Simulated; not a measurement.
## Random alloy of the diamond Si-C (dilute carbon) line, x = 0.0781 (64 atoms) under strain

How stiff is random alloy of the diamond Si-C (dilute carbon) line, x = 0.0781 (64 atoms), and how do its levels respond to strain?

Method: Kohn-Sham DFT, PBE, PAW (set soft_2), plane waves.

**1. The starting structure**

The cell holds 64 atoms: 59 Si and 5 C. Cell: a = 10.642 Å, b = 10.642 Å, c = 10.642 Å, α = 90.0°, β = 90.0°, γ = 90.0°. It derives from Si (diamond Si-C (dilute carbon)) and C, repeated 2×2×2. Diamond Si-C (dilute carbon): 64 atoms, 5 of 64 Si sites given to C at random, cell and internal coordinates interpolated linearly between the end members (Vegard's rule); not relaxed, displaced by a Gaussian of 0.02 Å. Lattice constants are starting values near those of PBE.

Limits known from the start: Only the Γ point is sampled.

**2. Single point at the start**

The forces at the start show how far the geometry lies from a minimum of this functional.

Contents of input.yaml:

```yaml
crystal:
  lattice:
    - [10.64176, 0.0, 0.0]
    - [0.0, 10.64176, 0.0]
    - [0.0, 0.0, 10.64176]
  atoms:
    - { symbol: Si, position: [0.00305, 0.99885, 0.99901] }
    - { symbol: Si, position: [0.12298, 0.12663, 0.12067] }
    - { symbol: Si, position: [0.00328, 0.24857, 0.2506] }
    - { symbol: Si, position: [0.12453, 0.37775, 0.37113] }
    - { symbol: Si, position: [0.24939, 0.99928, 0.25213] }
    - { symbol: Si, position: [0.37293, 0.12468, 0.37335] }
    - { symbol: Si, position: [0.25008, 0.2511, 0.99793] }
    - { symbol: Si, position: [0.37715, 0.37669, 0.12594] }
    - { symbol: Si, position: [0.00169, 0.99872, 0.49977] }
    - { symbol: Si, position: [0.12324, 0.1245, 0.626] }
    - { symbol: Si, position: [0.9987, 0.24925, 0.74871] }
    - { symbol: Si, position: [0.12341, 0.37374, 0.87498] }
    - { symbol: Si, position: [0.2479, 0.00044, 0.75312] }
    - { symbol: Si, position: [0.37639, 0.12464, 0.87333] }
    - { symbol: Si, position: [0.2486, 0.25318, 0.5001] }
    - { symbol: Si, position: [0.3738, 0.37536, 0.62895] }
    - { symbol: Si, position: [0.00023, 0.50116, 0.00056] }
    - { symbol: Si, position: [0.12434, 0.62285, 0.12434] }
    - { symbol: Si, position: [0.99961, 0.7511, 0.25158] }
    - { symbol: Si, position: [0.12675, 0.87554, 0.37666] }
    - { symbol: Si, position: [0.24858, 0.50235, 0.25096] }
    - { symbol: Si, position: [0.37444, 0.62592, 0.37486] }
    - { symbol: Si, position: [0.25213, 0.75286, 0.00411] }
    - { symbol: Si, position: [0.37238, 0.87229, 0.12405] }
    - { symbol: Si, position: [0.0003, 0.50165, 0.50059] }
    - { symbol: Si, position: [0.1212, 0.62442, 0.62656] }
    - { symbol: Si, position: [0.00043, 0.75143, 0.74958] }
    - { symbol: Si, position: [0.12462, 0.87535, 0.87577] }
    - { symbol: Si, position: [0.25037, 0.50022, 0.74874] }
    - { symbol: Si, position: [0.37571, 0.62523, 0.87712] }
    - { symbol: Si, position: [0.25225, 0.75035, 0.49929] }
    - { symbol: Si, position: [0.3738, 0.8758, 0.62515] }
    - { symbol: Si, position: [0.49935, 8.0e-05, 0.99883] }
    - { symbol: Si, position: [0.62631, 0.12416, 0.1273] }
    - { symbol: Si, position: [0.50076, 0.25112, 0.24794] }
    - { symbol: Si, position: [0.62532, 0.37639, 0.37321] }
    - { symbol: Si, position: [0.7495, 6.0e-05, 0.24742] }
    - { symbol: Si, position: [0.87559, 0.12659, 0.37338] }
    - { symbol: Si, position: [0.75066, 0.24753, 0.99993] }
    - { symbol: C, position: [0.87196, 0.37711, 0.12577] }
    - { symbol: Si, position: [0.49995, 0.99854, 0.50239] }
    - { symbol: Si, position: [0.6287, 0.12151, 0.62732] }
    - { symbol: Si, position: [0.50306, 0.25064, 0.74775] }
    - { symbol: C, position: [0.62662, 0.37466, 0.87386] }
    - { symbol: Si, position: [0.74769, 0.00103, 0.75149] }
    - { symbol: Si, position: [0.87383, 0.12598, 0.87285] }
    - { symbol: Si, position: [0.75151, 0.25009, 0.49965] }
    - { symbol: Si, position: [0.87481, 0.37663, 0.62641] }
    - { symbol: Si, position: [0.501, 0.50026, 0.00015] }
    - { symbol: Si, position: [0.62616, 0.62544, 0.12628] }
    - { symbol: Si, position: [0.49942, 0.74542, 0.25195] }
    - { symbol: Si, position: [0.62911, 0.87583, 0.37481] }
    - { symbol: C, position: [0.74974, 0.49978, 0.25003] }
    - { symbol: Si, position: [0.87289, 0.62403, 0.37313] }
    - { symbol: Si, position: [0.75047, 0.74944, 0.00093] }
    - { symbol: C, position: [0.87467, 0.87685, 0.1254] }
    - { symbol: C, position: [0.50412, 0.49644, 0.49878] }
    - { symbol: Si, position: [0.62669, 0.62975, 0.62453] }
    - { symbol: Si, position: [0.50008, 0.74957, 0.7525] }
    - { symbol: Si, position: [0.62446, 0.87628, 0.8744] }
    - { symbol: Si, position: [0.74761, 0.50059, 0.75095] }
    - { symbol: Si, position: [0.87743, 0.62479, 0.87384] }
    - { symbol: Si, position: [0.75106, 0.75045, 0.50053] }
    - { symbol: Si, position: [0.87486, 0.87718, 0.62569] }
kpoints:
  mp_grid: { grid: [1, 1, 1] }
hamiltonian:
  xc: pbe
scf:
  occupations: { method: gaussian, width: 0.05 }
output:
  forces: true
```

The run is started by

```
$ dft run input.yaml --threads 4 --pin off --max-ram 8192MiB --backend cpu --events-out ev --progress --plain --runs-dir out
```

Numbers of over 12 decimals in the logs are rounded to 6 here.

What it wrote:

```text
Engine: dft, aarch64-unknown-linux-gnu
Pseudopotentials: kind: paw
Pseudopotential: Si, paw, valence charge 4, recommended cutoff 420 eV (normal), Si.paw
Pseudopotential: C, paw, valence charge 4, recommended cutoff 420 eV (normal), C.paw
[... 5 lines on functional and potentials left out ...]
Crystal: 64 atoms, lattice volume = 1205.148 Å³
Basis set: ecut = 420 eV, 23583 PW (Γ), exchange–correlation on 144×144×144 points (8 copies of the dense FFT grid, shifted against one another)
Bands: 192, of which v1, the nominal top of the filled ones, is band 128 counted from 1 (127 counted from 0)
Symmetry: 1 space group operations
Space group: P1 (ITA 1), of the structure as read, at distance tolerance 1.1e-4 Å
k-points: 1
[... 5 lines on functional and potentials left out ...]
Initial density: superposition of atomic densities (neutral atoms: chi_scale 0, normalization atom), corrected by the library's trained network
Initial wavefunctions: pseudopotential atomic-orbital guess
Functional: x = pbe(κ = 0.804, μ = 0.219515), c = pbe(β = 0.066725)
SCF iter   1: F=—  HF=-38742.931872 eV  |F-HF|=—  |Δ(HF+E_count)|=         —  Δρ=3.28e-3  dr2=2.28e-1  ethr=1.77e-3  ⟨swp⟩=7.0  Hψ=980  notcnv=0  defer=22
preconditioner: auto → Resta (q_TF=auto, 2.107 Å⁻¹)  ε∞=5.6  [insulator: Δε(μ)=0.328 eV  Ē_g=8.016 eV  σ=0.050 eV  W_gap=1.00  n_scr=178 (ndim 8)  ℏωp=17.1 eV  f_vac=0.000  D(μ)=0.00/eV (n_scr^D=0)  ε∞_Penn≈5.6]
SCF iter   2: F=—  HF=-38742.894396 eV  |F-HF|=—  |Δ(HF+E_count)|=   3.75e-2  Δρ=1.95e-3  dr2=7.89e-2  ethr=8.89e-5  ⟨swp⟩=1.0  Hψ=221  notcnv=0  defer=38
SCF iter   3: F=—  HF=-38742.878069 eV  |F-HF|=—  |Δ(HF+E_count)|=   1.63e-2  Δρ=2.94e-4  dr2=1.16e-3  ethr=3.08e-5  ⟨swp⟩=2.0  Hψ=214  notcnv=0
automatic band count: iteration 3 solves 148 bands in place of 192: the levels show a gap, and the empty bands left out lie too high to hold charge; the band table lists the bands solved (type scf.n_extra_bands for more)
SCF iter   4: F=—  HF=-38742.879245 eV  |F-HF|=—  |Δ(HF+E_count)|=   1.18e-3  Δρ=9.68e-5  dr2=1.66e-4  ethr=4.55e-7  ⟨swp⟩=2.0  Hψ=241  notcnv=0
SCF iter   5: F=—  HF=-38742.879452 eV  |F-HF|=—  |Δ(HF+E_count)|=   2.07e-4  Δρ=1.51e-5  dr2=2.79e-6  ethr=6.49e-8  ⟨swp⟩=2.0  Hψ=264  notcnv=0
SCF iter   6: F=—  HF=-38742.881297 eV  |F-HF|=—  |Δ(HF+E_count)|=   1.85e-3  Δρ=3.63e-6  dr2=1.38e-7  ethr=1.09e-9  ⟨swp⟩=2.0  Hψ=264  notcnv=0
SCF iter   7: F=-38742.881297 eV  HF=-38742.881297 eV  |F-HF|=8.43e-9  |Δ(HF+E_count)|=   3.11e-7  Δρ=6.23e-7  dr2=6.65e-9  ethr=3.91e-11  ⟨swp⟩=4.0  Hψ=495  notcnv=0
SCF 1 converged in 7 iterations: F = -38742.881297 eV  dr2 = 6.65e-9
  greatest PAW one-centre occupation: 0.645 electrons in one spin orbital (limit 2), on the C atom at site 39 (counted from 0), in its partial waves of l = 0
SCF converged after 7 iterations
Free energy (F): -38742.881297 eV
Harris-Foulkes:  -38742.881297 eV  (|F-HF|=8.43e-9)
Internal energy: -38742.881290 eV  (E = F + TS)
E sigma→0 (E₀):  -38742.881294 eV
Entropy (-TS):   -0.000007 eV (-0.000 meV/atom)
Fermi energy:    6.600370 eV
--- Per-component energies (eV) ---
  E_band       = 325.153045
  E_kinetic    = 2821.819594
  E_local      = -2121.816079  (includes V_loc(G=0)·N_el)
  E_nonlocal   = 1674.637484
  E_hartree    = 590.913518
  E_xc         = -3494.385870
  E_vxc        = -3052.959396  (∫ρ·V_xc dr)
  E_paw        = -30751.866717  (= ΣΔE_a)
  E_vpaw       = -178.355417  (= ΣTr[D̂ρ^β])
  E_aug_tail   = 0.000354  (compensation charges beyond the density's cutoff)
  E_ewald      = -7462.183575
  E_smearing   = -0.000007  (= −TS)
  E_closure    = 0.000000  (closes the sum)
  Σ components = -38742.881297   (vs F -38742.881297, Δ=0.00e0)
--- Forces (eV/Å), atoms counted from 1 ---
  atom   1  Si    -2.51295274    -1.25360225     1.55973962
  atom   2  Si     0.52023747    -0.22882429     0.43750267
  atom   3  Si    -1.97847175     1.75786363    -1.63008154
  atom   4  Si    -0.09074054    -0.16765911     0.60065809
  atom   5  Si    -0.23257611     0.23683011    -0.69061539
  atom   6  Si     0.49325860     0.32798293     0.54027115
  atom   7  Si     0.36674320    -0.00354188     0.14193885
  atom   8  Si    -0.46565622    -0.07873631    -0.25697564
  atom   9  Si    -0.30862914     0.32893484    -0.07676359
  atom  10  Si     0.30845807     0.14760650    -0.18038628
  atom  11  Si     0.05641747     0.19688721     0.07898813
  atom  12  Si     0.02347689     0.05358020    -0.12053793
  atom  13  Si     0.20083822     0.11896996    -0.50234173
  atom  14  Si     0.01865769     0.41389718     0.11416739
[...]
atom  63  Si     0.14519927     0.02389425    -0.31682828
  atom  64  Si     0.02750084    -0.10739883     0.07062639
  max |Σ_I F_I| component: 5.51e-6 eV/Å
```

It took 5.4 s on 4 threads of Arm Neoverse V1, shared host; peak memory 1 GiB; 17 s of CPU time.

The r.m.s. force at the start is 0.93 eV/Å.

**3. Cell and atoms relaxed**

Cell and atoms are freed together, to release stress as well as forces.

Contents of input.yaml:

```yaml
crystal:
  lattice:
    - [10.64176, 0.0, 0.0]
    - [0.0, 10.64176, 0.0]
    - [0.0, 0.0, 10.64176]
  atoms:
    [... the 64 atom lines of step 2 ...]
kpoints:
  mp_grid: { grid: [1, 1, 1] }
hamiltonian:
  xc: pbe
scf:
  occupations: { method: gaussian, width: 0.05 }
output:
  forces: true
relax:
  f_tol: 0.05
  max_steps: 150
  cell: {}
```

What it wrote:

```text
[...]
Crystal: 64 atoms, lattice volume = 1205.148 Å³
Basis set: ecut = 420 eV, 23583 PW (Γ), exchange–correlation on 144×144×144 points (8 copies of the dense FFT grid, shifted against one another)
Bands: 192, of which v1, the nominal top of the filled ones, is band 128 counted from 1 (127 counted from 0)
Symmetry: 1 space group operations
[...]
k-points: 1
[...]
SCF iter   1: F=—  HF=-38742.931872 eV  |F-HF|=—  |Δ(HF+E_count)|=         —  Δρ=3.28e-3  dr2=2.28e-1  ethr=1.77e-3  ⟨swp⟩=7.0  Hψ=980  notcnv=0  defer=22
[...]
SCF iter   7: F=-38742.881297 eV  HF=-38742.881297 eV  |F-HF|=9.93e-9  |Δ(HF+E_count)|=   4.14e-7  Δρ=7.70e-7  dr2=1.03e-8  ethr=3.91e-11  ⟨swp⟩=4.0  Hψ=574  notcnv=0
SCF 1 converged in 7 iterations: F = -38742.881297 eV  dr2 = 1.03e-8
[...]
relax step   1: F+E_penalty+E_count = -38742.88129733 eV  Δ(F+E_penalty+E_count) = +0.000e0 eV  max|allowed force component| = 3.757e0 eV/Å  Δτ_max = 0.0000 Å  P = +3.236 GPa  Ω = 1205.148 Å³  (7 SCF iters, dr2 threshold 1.00e-7 eV, accepted)
[... from here on, the SCF cycles and remarks between the steps are left out ...]
relax step   2: F+E_penalty+E_count = -38749.49019364 eV  Δ(F+E_penalty+E_count) = -6.609e0 eV  max|allowed force component| = 1.799e0 eV/Å  Δτ_max = 0.1948 Å  P = +0.496 GPa  Ω = 1213.483 Å³  energy of the carried Pulay correction = -2.140e-3 eV  (6 SCF iters, dr2 threshold 6.40e-6 eV, accepted)
relax step   3: F+E_penalty+E_count = -38752.39288868 eV  Δ(F+E_penalty+E_count) = -2.903e0 eV  max|allowed force component| = 8.882e-1 eV/Å  Δτ_max = 0.2000 Å  P = -0.634 GPa  Ω = 1214.667 Å³  energy of the carried Pulay correction = -2.443e-3 eV  (6 SCF iters, dr2 threshold 6.40e-6 eV, accepted)
relax step   4: F+E_penalty+E_count = -38753.12672882 eV  Δ(F+E_penalty+E_count) = -7.338e-1 eV  max|allowed force component| = 1.760e-1 eV/Å  Δτ_max = 0.1192 Å  P = -0.055 GPa  Ω = 1202.716 Å³  energy of the carried Pulay correction = +6.274e-4 eV  (6 SCF iters, dr2 threshold 6.40e-6 eV, accepted)
relax step   5: F+E_penalty+E_count = -38753.13874250 eV  Δ(F+E_penalty+E_count) = -1.201e-2 eV  max|allowed force component| = 1.316e-1 eV/Å  Δτ_max = 0.0332 Å  P = -0.023 GPa  Ω = 1201.864 Å³  energy of the carried Pulay correction = +8.473e-4 eV  (6 SCF iters, dr2 threshold 1.94e-6 eV, accepted)
relax step   6: F+E_penalty+E_count = -38753.14887099 eV  Δ(F+E_penalty+E_count) = -1.013e-2 eV  max|allowed force component| = 1.506e-1 eV/Å  Δτ_max = 0.0261 Å  P = +0.023 GPa  Ω = 1200.850 Å³  energy of the carried Pulay correction = +1.110e-3 eV  (6 SCF iters, dr2 threshold 1.08e-6 eV, accepted)
relax step   7: F+E_penalty+E_count = -38753.16675369 eV  Δ(F+E_penalty+E_count) = -1.788e-2 eV  max|allowed force component| = 3.658e-1 eV/Å  Δτ_max = 0.1956 Å  P = +0.350 GPa  Ω = 1194.457 Å³  energy of the carried Pulay correction = +2.767e-3 eV  (7 SCF iters, dr2 threshold 1.42e-6 eV, accepted)
relax step   8: F+E_penalty+E_count = -38753.12060492 eV  Δ(F+E_penalty+E_count) = +4.615e-2 eV  max|allowed force component| = 5.635e-1 eV/Å  Δτ_max = 0.0996 Å  P = -0.287 GPa  Ω = 1202.505 Å³  energy of the carried Pulay correction = +6.819e-4 eV  (7 SCF iters, dr2 threshold 6.40e-6 eV, rejected (line search))
relax step   9: F+E_penalty+E_count = -38753.23979644 eV  Δ(F+E_penalty+E_count) = -7.304e-2 eV  max|allowed force component| = 1.482e-1 eV/Å  Δτ_max = 0.0485 Å  P = -0.000 GPa  Ω = 1199.041 Å³  energy of the carried Pulay correction = +1.578e-3 eV  (10 SCF iters, accepted)
relax step  10: F+E_penalty+E_count = -38753.24755238 eV  Δ(F+E_penalty+E_count) = -7.756e-3 eV  max|allowed force component| = 2.599e-2 eV/Å  Δτ_max = 0.0286 Å  P = +0.006 GPa  Ω = 1199.080 Å³  energy of the carried Pulay correction = +1.567e-3 eV  (5 SCF iters, dr2 threshold 1.37e-6 eV, accepted)
relax step  11: F+E_penalty+E_count = -38753.24684875 eV  Δ(F+E_penalty+E_count) = +7.036e-4 eV  max|allowed force component| = 2.609e-2 eV/Å  Δτ_max = 0.0000 Å  P = +0.004 GPa  Ω = 1199.080 Å³  stress off target by 1.25e-2 GPa  SCF on the basis re-selected at this cell (its energy is not comparable with the rows above)  (6 SCF iters)
basis re-selected at this cell: Δ(F+E_penalty+E_count) = +7.036e-4 eV, ΔP = -0.001 GPa vs the last step (what re-selecting the basis moved, of the pressure what is left beyond the Pulay correction that the steps carried, after the strain that the cell walked since its last selection, [...]
SCF converged after 6 iterations
Free energy (F): -38753.246849 eV
[...]
Internal energy: -38753.246848 eV  (E = F + TS)
E sigma→0 (E₀):  -38753.246849 eV
Entropy (-TS):   -0.000000 eV (-0.000 meV/atom)
Fermi energy:    6.804731 eV
[...]
--- Forces (eV/Å), atoms counted from 1 ---
  atom   1  Si     0.00060021     0.00263385     0.00541167
  atom   2  Si    -0.00280209    -0.00438482    -0.00919636
  atom   3  Si     0.01619120    -0.00452076     0.02608798
  atom   4  Si     0.00343481    -0.00132234     0.00154519
  atom   5  Si    -0.00017911     0.00000771     0.00624736
  atom   6  Si    -0.00306068    -0.00373177     0.00506376
  atom   7  Si     0.00091915    -0.00294057    -0.00382329
  atom   8  Si    -0.00102127     0.00357938    -0.00123452
  atom   9  Si     0.00339862     0.00358839    -0.00223919
  atom  10  Si     0.00126373    -0.00796361    -0.00073117
  atom  11  Si     0.00624450    -0.00006054     0.00230207
  atom  12  Si     0.00244339    -0.00279075     0.00173840
  atom  13  Si     0.00184066     0.00352676     0.00153411
  atom  14  Si    -0.00744508    -0.00472096     0.00266457
[...]
atom  63  Si    -0.00398845    -0.00586894     0.00295061
  atom  64  Si     0.00719530     0.00407395    -0.00723815
  max |Σ_I F_I| component: 1.89e-6 eV/Å
--- Stress (GPa, compression-positive) ---
       -0.005313       0.001175       0.001886
        0.001175       0.010217       0.002973
        0.001886       0.002973       0.007863
  P = ⅓ Tr σ = 0.0043 GPa (0.043 kbar)
--- Relaxed structure (10 steps of the walk, 9 accepted, 1 SCFs on fresh bases) ---
  F+E_penalty+E_count = -38753.24684875 eV   max|allowed force component| = 2.609e-2 eV/Å   (the final SCF, on the basis selected at the relaxed cell)
  cell:  # Å, volume = 1199.0804 Å³
    - [10.634224, -0.00234614, -0.00201529]
    - [-0.00234614, 10.625873, -0.00130249]
    - [-0.00201529, -0.00130249, 10.611528]
  atoms:
    - { symbol: Si, position: [-0.020249, 0.985559, 1.018536] }
    - { symbol: Si, position: [0.106872, 0.130871, 0.126018] }
    - { symbol: Si, position: [-0.030420, 0.277447, 0.230714] }
    - { symbol: Si, position: [0.119455, 0.374852, 0.368593] }
[...]
- { symbol: Si, position: [0.872159, 0.871375, 0.621663] }
```

The job ended after 58 s (4 threads; peak memory 1 GiB; 3.6 min of CPU time).

The relaxation converged after 10 steps, with a largest force component of 0.026 eV/Å.

**4. Single point at the relaxed geometry**

One more single point at the end of the walk gives the fuller output and checks the residual forces.

Contents of input.yaml:

```yaml
crystal:
  lattice:
    - [10.63422, -0.00235, -0.00202]
    - [-0.00235, 10.62587, -0.0013]
    - [-0.00202, -0.0013, 10.61153]
  atoms:
    - { symbol: Si, position: [0.97975, 0.98556, 0.01854] }
    - { symbol: Si, position: [0.10687, 0.13087, 0.12602] }
    - { symbol: Si, position: [0.96958, 0.27745, 0.23071] }
    - { symbol: Si, position: [0.11946, 0.37485, 0.36859] }
    - { symbol: Si, position: [0.24299, 0.00315, 0.24957] }
    - { symbol: Si, position: [0.37656, 0.12549, 0.37386] }
    [... 52 atom lines left out ...]
    - { symbol: Si, position: [0.50352, 0.74387, 0.74469] }
    - { symbol: Si, position: [0.63016, 0.86914, 0.88117] }
    - { symbol: Si, position: [0.72952, 0.4856, 0.76667] }
    - { symbol: Si, position: [0.86813, 0.62317, 0.88328] }
    - { symbol: Si, position: [0.74713, 0.732, 0.49356] }
    - { symbol: Si, position: [0.87216, 0.87137, 0.62166] }
kpoints:
  mp_grid: { grid: [1, 1, 1] }
hamiltonian:
  xc: pbe
scf:
  occupations: { method: gaussian, width: 0.05 }
output:
  forces: true
  stress: true
  populations: true
  dos:
    method: { smearing: { sigma: 0.1 } }
    de: 0.1
    projected: { site_lists: { C: [C], Si: [Si] } }
  eigenvalues: true
  write_density: true
  write_potential: true
  volumetric_format: npy
```

What it wrote:

```text
[...]
Crystal: 64 atoms, lattice volume = 1199.080 Å³
Basis set: ecut = 420 eV, 23535 PW (Γ), exchange–correlation on 144×144×144 points (8 copies of the dense FFT grid, shifted against one another)
Bands: 192, of which v1, the nominal top of the filled ones, is band 128 counted from 1 (127 counted from 0)
Symmetry: 1 space group operations
[...]
k-points: 1
[...]
SCF iter   1: F=—  HF=-38753.294610 eV  |F-HF|=—  |Δ(HF+E_count)|=         —  Δρ=3.35e-3  dr2=2.59e-1  ethr=1.77e-3  ⟨swp⟩=6.0  Hψ=881  notcnv=0  defer=33
[...]
SCF iter   8: F=-38753.246848 eV  HF=-38753.246848 eV  |F-HF|=3.63e-8  |Δ(HF+E_count)|=   8.18e-7  Δρ=1.74e-6  dr2=4.92e-8  ethr=3.91e-11  ⟨swp⟩=24.0  Hψ=1927  notcnv=0
SCF 1 converged in 8 iterations: F = -38753.246848 eV  dr2 = 4.92e-8
[...]
SCF converged after 8 iterations
Free energy (F): -38753.246848 eV
[...]
Internal energy: -38753.246847 eV  (E = F + TS)
E sigma→0 (E₀):  -38753.246847 eV
Entropy (-TS):   -0.000000 eV (-0.000 meV/atom)
Fermi energy:    6.804775 eV
[...]
--- Forces (eV/Å), atoms counted from 1 ---
  atom   1  Si     0.00083803     0.00258751     0.00445892
  atom   2  Si    -0.00236977    -0.00404274    -0.00938411
  atom   3  Si     0.01590779    -0.00519212     0.02690179
  atom   4  Si     0.00284147    -0.00154353     0.00182484
  atom   5  Si     0.00027026    -0.00007712     0.00603045
  atom   6  Si    -0.00334261    -0.00336169     0.00447969
  atom   7  Si     0.00131350    -0.00327204    -0.00303930
  atom   8  Si    -0.00198678     0.00349944    -0.00132445
  atom   9  Si     0.00301885     0.00382620    -0.00103920
  atom  10  Si     0.00091435    -0.00858111    -0.00151637
  atom  11  Si     0.00580507     0.00035715     0.00256610
  atom  12  Si     0.00261405    -0.00211254     0.00128000
  atom  13  Si     0.00216058     0.00368487     0.00225404
  atom  14  Si    -0.00743995    -0.00551929     0.00322296
[...]
atom  63  Si    -0.00383843    -0.00637602     0.00254721
  atom  64  Si     0.00717426     0.00487567    -0.00718710
  max |Σ_I F_I| component: 5.00e-5 eV/Å
--- Stress (GPa, compression-positive) ---
       -0.005029       0.000798       0.001813
        0.000798       0.010435       0.002753
        0.001813       0.002753       0.007992
  P = ⅓ Tr σ = 0.0045 GPa (0.045 kbar)
--- Band table (eV) ---
[...]
--- Löwdin populations: 64 sites ---
  site symbol       q [e]
     0     Si      3.7013
     1     Si      3.9877
     2     Si      3.7579
[...]
63     Si      3.9565
  spilling = 0.009179 (of n_electrons = 256.000000)
```

The job ended after 9.4 s (4 threads; peak memory 1 GiB).

The run gave:

```yaml
free_energy: -38753.2468 eV
free_energy_per_atom: -605.5195 eV/atom
scf_cycles: 8
pressure: 0.004466 GPa
r_m_s_force_component: 0.00579 eV/Å
longest_force: 0.03168 eV/Å
fermi_energy: 6.805 eV
spacing_of_highest_filled_and_lowest_empty_level: 0.3441 eV
spilling_of_the_projection: 0.009179
```

[end of part 1 of 3]

[Logs are printed without paths, hosts, clocks, repeated set-up lines and the standing remarks that a program may print on its own settings, such as how far it seeks lower states.]

[Hosts, paths, dates, database ids (printed as entryN), source tags and the programs' standing remarks are cut or masked in the printed files.]
